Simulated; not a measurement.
```xyz
7
Lattice="3.920 0.000 0.000 0.000 2.772 0.000 0.000 0.000 26.316" Properties=species:S:1:pos:R:3 subject="How Pt(110) screens a field" method="plane-wave DFT, r2SCAN, built-in PAW (and 1 further level or step)" program="unnamed code" settings_of_one_run="cutoff 500 eV, 14×18×1 k-mesh, Fermi-Dirac occupations, smearing width 0.1 eV, metal Pt, face 110, 7 layers" cost="10 runs, 29 min in all on 4 threads of Arm Neoverse V2, shared host (the runs of this entry)" notes="The program’s warnings: xc potential rough in thin density. The atoms are held at bulk positions with the tabulated experimental lattice constant." work_function="5.27 eV" image_plane_upper_face="1.35 Å" induced_electrons_on_the_upper_face_over_eps_0e="-1.02" equivalent_conductor_thickness_p_eps_0ae="11.2 Å" inner_field_over_outer_field="-0.00667"
Pt    0.000    0.000    9.000
Pt    1.960    1.386   10.386
Pt    0.000    0.000   11.772
Pt    1.960    1.386   13.158
Pt    0.000    0.000   14.544
Pt    1.960    1.386   15.930
Pt    0.000    0.000   17.316
```

[Logs are printed without paths, hosts, clocks, repeated set-up lines and the standing remarks that a program may print on its own settings, such as how far it seeks lower states.]

[Hosts, paths, dates, database ids (printed as entryN), source tags and the programs' standing remarks are cut or masked in the printed files.]

[Maps of the electrostatic potential energy from the program leave out the sawtooth potential of an applied field or a dipole correction, so their vacuum need not be flat; planar profiles and work functions include it.]
